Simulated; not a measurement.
# The 1T-IrO2 monolayer under a gate

How does the 1T-IrO2 monolayer take up charge from its gate?

Program: an electronic-structure code. Level of theory: plane-wave DFT, PBE-D3(BJ), built-in PAW, in the first sound run; inputs show where later runs differ. Results are calculated unless marked as measured.

**1. Set-up**

The cell holds 3 atoms: 2 O and 1 Ir. Cell: a = 2.810 Å, b = 2.810 Å, c = 35.361 Å, α = 90.0°, β = 90.0°, γ = 120.0°. Vacuum lies along c.

**2. Relaxation**

The starting cell is a guess, so the in-plane lattice and the atoms are relaxed first, with the slab cut off from its images along the normal.

Contents of input.yaml:

```yaml
crystal:
  lattice:
    - [2.809607, 0.0, 0.0]
    - [-1.4048035, 2.4331910367, 0.0]
    - [0.0, 0.0, 35.3608367219]
  atoms:
    - { symbol: O, position: [0.6666666667, 0.3333333333, 0.4694459051] }
    - { symbol: Ir, position: [0.0, 0.0, 0.5], spin: 1.0 }
    - { symbol: O, position: [0.3333333333, 0.6666666667, 0.5305540949] }
  periodic: [true, true, false]
magnetization:
  spin_polarized: true
kpoints:
  mp_grid: { grid: [12, 12, 1] }
hamiltonian:
  xc: pbe
  dispersion: d3bj
scf:
  occupations: { method: fermi_dirac, width: 0.05 }
  convergence: { dr2_threshold: 1.0e-09 }
relax:
  f_tol: 0.004
  max_steps: 90
  cell: {}
output:
  write_potential: true
  write_density: true
  volumetric_format: npy
```

On the command line:

```console
$ dft run input.yaml --threads 4 --pin off --max-ram 6144MiB --backend cpu --events-out ev --progress --plain --runs-dir out
```

Numbers of over 12 decimals in the logs are rounded to 6 here.

What it wrote:

```text
Warning: relax.cell: scf.convergence.dr2_threshold = 1e-9 eV is looser than the 2.02859027821e-10 eV advised for a relaxation that steers and ends on the stress (1e-10 eV for each atom of the cell: 3, times the square of relax.cell.stress_2d_tol = 0.05 N/m over 12.2 Å (the atoms' height at the walk's start and 5 Å past either face), 4.112e-2 GPa, over a crystal's default 0.05). What an SCF threshold leaves in a stress goes as its square root, and in the free energy as the threshold itself, and one threshold admits the most on a small cell: [figures from the program's tests cut] Set scf.convergence.dr2_threshold to 2.02859027821e-10 eV or tighter. [rest of the remark cut]
Engine: dft, x86_64-unknown-linux-gnu
Pseudopotentials: kind: paw
Pseudopotential: O, paw, valence charge 6, recommended cutoff 420 eV (normal), O.paw
Pseudopotential: Ir, paw, valence charge 17, recommended cutoff 420 eV (normal), Ir.paw
Functional definition: PBE
  parameter kappa = 0.804
  parameter beta = 0.066725
  exchange = pbe_x(kappa = kappa, mu = beta*pi^2/3)
  correlation = pbe_c(beta = beta)
Crystal: 3 atoms, lattice volume = 241.738 Å³
Basis set: ecut = 420 eV, 4763 PW (Γ), exchange–correlation on 40×40×480 points (8 copies of the dense FFT grid, shifted against one another)
Bands: 19, of which v1, the nominal top of the filled ones, is band 15 counted from 1 (14 counted from 0)
Symmetry: 12 space group operations
Space group: P-3m1 (ITA 164), of the structure as read, at distance tolerance 6.2e-5 Å
Magnetic group: BNS 164.85 (UNI 1315), of the structure as read, at distance tolerance 6.2e-5 Å
k-points: 19 of 144
Non-local potential: O, projectors of the file, l = 0: 2, l = 1: 2, l = 2: 1
Non-local potential: Ir, projectors of the file, l = 0: 3, l = 1: 2, l = 2: 2, l = 3: 1
PAW form: soft (Blöchl's): semilocal exchange-correlation on the pseudo side does not see the compensation charge
PAW one-centre angular grid: O, 110 points (default); XC on 64 Gauss nodes
PAW one-centre angular grid: Ir, 590 points (default); XC on 64 Gauss nodes
Initial density: superposition of atomic densities (neutral atoms: chi_scale 0, normalization atom)
Starting moments: Σ|m| = 1 μB on 1 of 3 sites
Initial wavefunctions: pseudopotential atomic-orbital guess
Functional: x = pbe(κ = 0.804, μ = 0.219515), c = pbe(β = 0.066725)
SCF iter   1: F=—  HF=-13067.941546 eV  |F-HF|=—  |Δ(HF+E_count)|=         —  Δρ=3.41e-2 (↑3.41e-2 ↓2.96e-2)  dr2=8.32e0  dr2_m=4.79e-2  M=0.946 μB ∫|m|=0.946 μB  β_m=0.30  ethr=3.10e-3  ⟨swp⟩=13.6  Hψ=6538  notcnv=0
Mixer restart at iter 1: flushing history
preconditioner: auto → LDOS  [metal: Δε(μ)=0.012 eV  Ē_g=13.966 eV  σ=0.050 eV  W_gap=0.06  n_scr=20 (ndim 8)  ℏωp=10.9 eV  f_vac=0.846  D(μ)=1.59/eV (n_scr^D=12)]
spin=Collinear: LDOS preconditioning applied to the charge; magnetization (m = ρ↑ − ρ↓) channel mixes plain (no charge-response kernel on spin).
SCF iter   2: F=—  HF=-13066.886724 eV  |F-HF|=—  |Δ(HF+E_count)|=    1.05e0  Δρ=2.19e-2 (↑2.19e-2 ↓1.81e-2)  dr2=3.57e0  dr2_m=3.07e-2  M=0.988 μB ∫|m|=0.988 μB  β_m=0.55  ethr=3.10e-3  ⟨swp⟩=3.6  Hψ=1833  notcnv=0
SCF iter   3: F=—  HF=-13066.105043 eV  |F-HF|=—  |Δ(HF+E_count)|=   7.82e-1  Δρ=4.51e-3 (↑3.11e-3 ↓4.51e-3)  dr2=2.48e-2  dr2_m=1.51e-2  M=0.999 μB ∫|m|=1.002 μB  β_m=0.67  ethr=3.10e-3  ⟨swp⟩=4.5  Hψ=1823  notcnv=0
SCF iter   4: F=—  HF=-13066.152151 eV  |F-HF|=—  |Δ(HF+E_count)|=         —  Δρ=2.03e-3 (↑1.02e-3 ↓2.03e-3)  dr2=2.26e-3  dr2_m=4.32e-3  M=0.991 μB ∫|m|=0.995 μB  β_m=0.67  ethr=8.55e-5  ⟨swp⟩=6.1  Hψ=2569  notcnv=0
SCF iter   5: F=—  HF=-13066.154063 eV  |F-HF|=—  |Δ(HF+E_count)|=   1.91e-3  Δρ=7.10e-4 (↑4.22e-4 ↓7.10e-4)  dr2=1.72e-4  dr2_m=6.32e-4  M=0.991 μB ∫|m|=0.995 μB  β_m=0.83  ethr=7.80e-6  ⟨swp⟩=4.5  Hψ=1881  notcnv=0
SCF iter   6: F=—  HF=-13066.154484 eV  |F-HF|=—  |Δ(HF+E_count)|=   4.21e-4  Δρ=1.39e-4 (↑1.39e-4 ↓6.73e-5)  dr2=6.94e-5  dr2_m=8.56e-6  M=0.991 μB ∫|m|=0.996 μB  β_m=0.80  ethr=5.93e-7  ⟨swp⟩=3.9  Hψ=2116  notcnv=0
SCF iter   7: F=—  HF=-13066.154514 eV  |F-HF|=—  |Δ(HF+E_count)|=   3.00e-5  Δρ=6.35e-5 (↑6.35e-5 ↓4.67e-5)  dr2=2.42e-5  dr2_m=4.43e-7  M=0.991 μB ∫|m|=0.996 μB  β_m=0.69  ethr=2.39e-7  ⟨swp⟩=3.4  Hψ=1652  notcnv=0
SCF iter   8: F=—  HF=-13066.154512 eV  |F-HF|=—  |Δ(HF+E_count)|=   1.99e-6  Δρ=2.76e-5 (↑2.76e-5 ↓2.60e-5)  dr2=6.69e-6  dr2_m=4.75e-8  M=0.991 μB ∫|m|=0.996 μB  β_m=0.70  ethr=8.34e-8  ⟨swp⟩=3.2  Hψ=1404  notcnv=0
SCF iter   9: F=—  HF=-13066.154514 eV  |F-HF|=—  |Δ(HF+E_count)|=   1.87e-6  Δρ=6.59e-6 (↑5.10e-6 ↓6.59e-6)  dr2=2.00e-7  dr2_m=7.95e-9  M=0.991 μB ∫|m|=0.996 μB  β_m=0.67  ethr=2.31e-8  ⟨swp⟩=3.6  Hψ=1606  notcnv=0
SCF iter  10: F=—  HF=-13066.154514 eV  |F-HF|=—  |Δ(HF+E_count)|=   2.94e-7  Δρ=1.26e-6 (↑1.26e-6 ↓1.14e-6)  dr2=5.41e-9  dr2_m=8.93e-10  M=0.991 μB ∫|m|=0.996 μB  β_m=0.75  ethr=6.89e-10  ⟨swp⟩=3.6  Hψ=1747  notcnv=0
SCF iter  11: F=—  HF=-13066.154515 eV  |F-HF|=—  |Δ(HF+E_count)|=   7.41e-8  Δρ=3.36e-7 (↑2.92e-7 ↓3.36e-7)  dr2=4.55e-10  dr2_m=9.63e-11  M=0.991 μB ∫|m|=0.996 μB  β_m=0.76  ethr=1.87e-11  ⟨swp⟩=3.6  Hψ=1743  notcnv=0
SCF iter  12: F=-13066.154515 eV  HF=-13066.154515 eV  |F-HF|=3.89e-10  |Δ(HF+E_count)|=   2.57e-8  Δρ=8.50e-8 (↑8.50e-8 ↓7.57e-8)  dr2=3.12e-11  dr2_m=2.31e-12  M=0.991 μB ∫|m|=0.996 μB  ethr=1.57e-12  ⟨swp⟩=8.9  Hψ=6222  notcnv=0
SCF 1 converged in 12 iterations: F = -13066.154515 eV  dr2 = 3.12e-11
  greatest PAW one-centre occupation: 1.000 electrons in one spin orbital (limit 2), on the Ir atom at site 1 (counted from 0), in its partial waves of l = 1
relax step   1: F+E_penalty+E_count = -13066.15451458 eV  Δ(F+E_penalty+E_count) = +0.000e0 eV  max|allowed force component| = 2.279e0 eV/Å  Δτ_max = 0.0000 Å  P = +27.894 N/m  Ω = 241.738 Å³  fix = [c, alpha, beta]  reactions: c +0.000 N/m  (12 SCF iters, accepted)
Crystal: 3 atoms, lattice volume = 265.950 Å³
Basis set: ecut = 420 eV, 5111 PW (Γ), exchange–correlation on 40×40×480 points (8 copies of the dense FFT grid, shifted against one another)
Initial density: handed on by an earlier stage of this run
Starting moments: Σ|m| = 1 μB on 1 of 3 sites; this step starts from the density that it was given
Initial wavefunctions: those handed on with the density
iter 1 solved again at ethr=3.28e-4 eV; its pass at ethr=3.10e-3 eV (dr2=9.51e-2 eV) is discarded
SCF iter   1: F=—  HF=-13066.759420 eV  |F-HF|=—  |Δ(HF+E_count)|=         —  Δρ=3.66e-3 (↑3.61e-3 ↓3.66e-3)  dr2=9.52e-2  dr2_m=2.32e-3  M=0.973 μB ∫|m|=0.980 μB  β_m=0.30  ethr=3.28e-4  ⟨swp⟩=3.0  Hψ=6322  notcnv=0
[...]
relax step   8: F+E_penalty+E_count = -13067.27236051 eV  Δ(F+E_penalty+E_count) = -1.145e-1 eV  max|allowed force component| = 9.168e-3 eV/Å  Δτ_max = 0.0000 Å  P = +2.393 N/m  Ω = 294.133 Å³  fix = [c, alpha, beta]  reactions: c +0.000 N/m  stress off target by 2.39e0 N/m on what of the cell is left free  SCF on the basis re-selected at this cell (its energy is not comparable with the rows above)  (7 SCF iters)
relax step   9: F+E_penalty+E_count = -13067.28275141 eV  Δ(F+E_penalty+E_count) = -1.039e-2 eV  max|allowed force component| = 3.651e-2 eV/Å  Δτ_max = 0.0151 Å  P = +0.450 N/m  Ω = 299.325 Å³  energy of the carried Pulay correction = -2.975e-3 eV  fix = [c, alpha, beta]  reactions: c +0.000 N/m  (11 SCF iters, accepted)
relax step  10: F+E_penalty+E_count = -13067.28265575 eV  Δ(F+E_penalty+E_count) = +9.567e-5 eV  max|allowed force component| = 3.377e-4 eV/Å  Δτ_max = 0.0086 Å  P = +0.007 N/m  Ω = 301.106 Å³  energy of the carried Pulay correction = -4.098e-3 eV  fix = [c, alpha, beta]  reactions: c +0.000 N/m  (9 SCF iters, accepted)
iter 1 solved again at ethr=9.91e-8 eV; its pass at ethr=3.10e-3 eV (dr2=2.87e-5 eV) is discarded
SCF iter   1: F=—  HF=-13067.285401 eV  |F-HF|=—  |Δ(HF+E_count)|=         —  Δρ=5.39e-5 (↑5.39e-5 ↓5.39e-5)  dr2=4.68e-6  dr2_m=5.05e-12  M=0.000 μB ∫|m|=0.000 μB  β_m=0.65  ethr=9.91e-8  ⟨swp⟩=6.8  Hψ=9594  notcnv=0
preconditioner: auto → LDOS  [metal: Δε(μ)=0.009 eV  Ē_g=11.948 eV  σ=0.050 eV  W_gap=0.05  n_scr=18 (ndim 8)  ℏωp=9.8 eV  f_vac=0.861  D(μ)=3.41/eV (n_scr^D=16)]
spin=Collinear: LDOS preconditioning applied to the charge; magnetization (m = ρ↑ − ρ↓) channel mixes plain (no charge-response kernel on spin).
SCF iter   2: F=—  HF=-13067.286471 eV  |F-HF|=—  |Δ(HF+E_count)|=   1.07e-3  Δρ=1.77e-5 (↑1.77e-5 ↓1.77e-5)  dr2=4.11e-7  dr2_m=1.23e-12  M=0.000 μB ∫|m|=0.000 μB  β_m=0.58  ethr=1.61e-8  ⟨swp⟩=3.1  Hψ=1566  notcnv=0
SCF iter   3: F=—  HF=-13067.286770 eV  |F-HF|=—  |Δ(HF+E_count)|=   2.99e-4  Δρ=4.14e-6 (↑4.14e-6 ↓4.14e-6)  dr2=3.94e-8  dr2_m=2.71e-13  M=0.000 μB ∫|m|=0.000 μB  β_m=0.73  ethr=1.42e-9  ⟨swp⟩=3.6  Hψ=1827  notcnv=0
SCF iter   4: F=—  HF=-13067.286805 eV  |F-HF|=—  |Δ(HF+E_count)|=   3.47e-5  Δρ=6.12e-7 (↑6.11e-7 ↓6.12e-7)  dr2=1.94e-9  dr2_m=3.89e-14  M=0.000 μB ∫|m|=0.000 μB  β_m=0.76  ethr=1.36e-10  ⟨swp⟩=4.0  Hψ=1694  notcnv=0
iter 5 met the thresholds in force, and the SCF goes on: an eigenvalue changes by 1.78 meV, over its tolerance of 0.05 meV (output.eigenvalues, Limitations)
SCF iter   5: F=-13067.286806 eV  HF=-13067.286806 eV  |F-HF|=1.79e-7  |Δ(HF+E_count)|=   1.46e-6  Δρ=2.22e-7 (↑2.20e-7 ↓2.22e-7)  dr2=4.81e-10  dr2_m=7.24e-15  M=0.000 μB ∫|m|=0.000 μB  β_m=0.88  ethr=3.45e-12  ⟨swp⟩=17.8  Hψ=6976  notcnv=0
SCF iter   6: F=-13067.286806 eV  HF=-13067.286806 eV  |F-HF|=4.66e-10  |Δ(HF+E_count)|=   1.79e-7  Δρ=4.50e-8 (↑4.50e-8 ↓4.44e-8)  dr2=1.95e-11  dr2_m=1.00e-15  M=0.000 μB ∫|m|=0.000 μB  ethr=1.66e-12  ⟨swp⟩=10.7  Hψ=5464  notcnv=0
the starting moments were not kept: the SCF closed with an absolute magnetisation of 3.4e-7 μB, where they sum to 1 μB in size (1 site). That is at most 0.1 of that sum. Measured as dr2_m measures the in/out step, that magnetisation stands 3.7e-14 eV from none, at or under the dr2_threshold of 1.0e-9 eV: it is no larger than a step whose dr2_m would equal this threshold.
SCF 11 converged in 6 iterations: F = -13067.286806 eV  dr2 = 1.95e-11
relax step  11: F+E_penalty+E_count = -13067.28680644 eV  Δ(F+E_penalty+E_count) = -4.151e-3 eV  max|allowed force component| = 8.205e-4 eV/Å  Δτ_max = 0.0000 Å  P = +0.031 N/m  Ω = 301.106 Å³  fix = [c, alpha, beta]  reactions: c +0.000 N/m  stress off target by 3.08e-2 N/m on what of the cell is left free  SCF on the basis re-selected at this cell (its energy is not comparable with the rows above)  (6 SCF iters)
basis re-selected at this cell: Δ(F+E_penalty+E_count) = -4.151e-3 eV, ΔP = +0.024 N/m vs the last step (what re-selecting the basis moved, of the pressure what is left beyond the Pulay correction that the steps carried, after the strain that the cell walked since its last selection, with what the two solves' SCF thresholds leave and, on support functions, any second-order correction that the steps lacked; it is no m [...]
WARN: The output density's exchange-correlation potential varies sharply where the density is thin. Do not read a vacuum level from v_tot or v_xc, or from such a field of the output density. On a cell that repeats whose density bears no net charge and no dipole along the vacuum's axis use v_es (v_loc + v_h of the components); under efield.dipole_correction with no amplitude use v_es + v_field, which holds any externa [...]
SCF converged after 6 iterations
an eigenvalue changed by more than its tolerance at an iteration that met the thresholds in force, so the SCF went on 1 time: the last check found none over its tolerance
Magnetization: 0.0000 μB (14.5000 up, 14.5000 down)
Absolute magnetization: 0.0000 μB (∫|ρ↑−ρ↓|, with the PAW one-centre terms)
Spin contamination: 0.0000 ħ² per cell (⟨S²⟩ above its minimum at these occupations)
Per-site moments (μB) at R_I (Å): [(5.6206020722279665e-8, 0.833790), (1.5647916592117273e-7, 0.833790), (5.620602072241606e-8, 0.833790)]
Free energy (F): -13067.286806 eV
Harris-Foulkes:  -13067.286806 eV  (|F-HF|=4.66e-10)
Internal energy: -13067.260825 eV  (E = F + TS)
E sigma→0 (E₀):  -13067.273816 eV
Entropy (-TS):   -0.025982 eV (-8.661 meV/atom)
Fermi energy:    -6.323438 eV
--- Per-component energies (eV) ---
  E_band       = -810.605411
  E_kinetic    = 968.886301
  E_local      = -73488.726313  (includes V_loc(G=0)·N_el)
  E_nonlocal   = 169.695618
  E_hartree    = 36162.775147
  E_xc         = -412.232062
  E_vxc        = -483.957877  (∫ρ·V_xc dr)
  E_paw        = -9538.704965  (= ΣΔE_a)
  E_vpaw       = -302.058620  (= ΣTr[D̂ρ^β])
  E_aug_tail   = 0.004943  (compensation charges beyond the density's cutoff)
  E_ewald      = 33071.418284
  E_disp       = -0.377777  (pairwise vdW)
  E_smearing   = -0.025982  (= −TS)
  E_closure    = -0.000000  (closes the sum)
  Σ components = -13067.286806   (vs F -13067.286806, Δ=0.00e0)
--- Forces (eV/Å), atoms counted from 1 ---
  atom   1  O      0.00000000    -0.00000000    -0.00082048
  atom   2  Ir     0.00000000     0.00000000     0.00000000
  atom   3  O     -0.00000000     0.00000000     0.00082048
  max |Σ_I F_I| component: 4.63e-18 eV/Å
--- 2D stress c σ (N/m, compression-positive) ---
        0.030838      -0.000000      -0.000000
       -0.000000       0.030838      -0.000000
       -0.000000      -0.000000       0.000000
  P = ½ c Tr σ = 0.0308 N/m
--- Band table (eV; the first three rows and the last of 38) ---
  k-point 0 ↑: bands = [... 11 lower, -9.2644, -8.2646, -8.2646, -5.8382, -1.9328, -1.9328, -1.6667, -0.5200]
  k-point 1 ↑: bands = [... 11 lower, -9.2723, -7.9104, -7.9067, -5.8022, -2.2717, -2.0171, -1.4388, -0.3332]
  k-point 2 ↑: bands = [... 11 lower, -9.1321, -7.4830, -7.3898, -5.8287, -2.9449, -2.2158, -0.7962, 0.1025]
  k-point 18 ↓: bands = [... 11 lower, -9.9168, -8.0590, -6.3609, -6.3609, -3.3648, -3.3648, 4.1276, 4.2550]
  the weakly bound empty levels are not read free of the cell's end (no_gap_told)
--- Relaxed structure (9 steps of the walk, 8 accepted, 2 SCFs on fresh bases) ---
  F+E_penalty+E_count = -13067.28680644 eV   max|allowed force component| = 8.205e-4 eV/Å   (the final SCF, on the basis selected at the relaxed cell)
  cell:  # Å, volume = 301.1055 Å³
    - [3.135688, 0.0, 0]
    - [-1.567844, 2.715585, 0]
    - [0, 0, 35.3608367219]
  atoms:
    - { symbol: O, position: [0.666667, 0.333333, 0.474577] }
    - { symbol: Ir, position: [0, 0, 0.5] }
    - { symbol: O, position: [0.333333, 0.666667, 0.525423] }
```

Wall time 35 s (4 threads of Intel Xeon Platinum 8488C (Sapphire Rapids), shared host); peak memory 0.75 GiB.

The steps of the relaxation:

| step | energy less that of the first step (eV) | largest force component (eV/Å) | volume (Å³) |
| --- | --- | --- | --- |
| 1 | 0.0000 | 2.2790 | 241.74 |
| 2 | -0.7131 | 0.0519 | 265.95 |
| 3 | -0.9574 | 0.7557 | 288.88 |
| 4 | -0.9422 | 0.0260 | 306.31 |
| 5 | -1.0009 | 0.1460 | 295.21 |
| 6 | -1.0029 | 0.0317 | 294.64 |
| 7 | -1.0033 | 0.0015 | 294.13 |
| 8* | -1.1178 | 0.0092 | 294.13 |
| 9 | -1.1282 | 0.0365 | 299.32 |
| 10 | -1.1281 | 0.0003 | 301.11 |
| 11* | -1.1323 | 0.0008 | 301.11 |

Relaxation steps marked * repeat the geometry before them on a plane-wave basis chosen anew for their cell, so energy and pressure can jump there. Relaxation step 4 was tried and not accepted.

The run keeps the 12 symmetry operations that it works with, so distortions that break them were not tested.

| cell as run | before | after | change |
| --- | --- | --- | --- |
| a (Å) | 2.810 | 3.136 | +11.6 % |
| b (Å) | 2.810 | 3.136 | +11.6 % |

The atoms that moved most (Å, along periodic axes as changes of fractional coordinates times the final cell, across vacuum about the mean position):

| atom | dx | dy | dz | length |
| --- | --- | --- | --- | --- |
| O1 | 0.000 | 0.000 | 0.181 | 0.181 |
| O3 | 0.000 | 0.000 | -0.181 | 0.181 |

Final coordinates:

```xyz
3
Lattice="3.1357 0.0000 0.0000 -1.5678 2.7156 0.0000 0.0000 0.0000 35.3608" Properties=species:S:1:pos:R:3
O     1.5678    0.9052   16.7814
Ir    0.0000    0.0000   17.6804
O     0.0000    1.8104   18.5794
```

This step gave:

| Item | Value |
| --- | --- |
| energy at zero smearing | -13067.2738 eV |

The lattice constant a goes from 2.810 to 3.136 Å.

[end of part 1 of 3]

[Logs are printed without paths, hosts, clocks, repeated set-up lines and the standing remarks that a program may print on its own settings, such as how far it seeks lower states.]

[Hosts, paths, dates, database ids (printed as entryN), source tags and the programs' standing remarks are cut or masked in the printed files.]

[Maps of the electrostatic potential energy from the program leave out the sawtooth potential of an applied field or a dipole correction, so their vacuum need not be flat; planar profiles and work functions include it.]
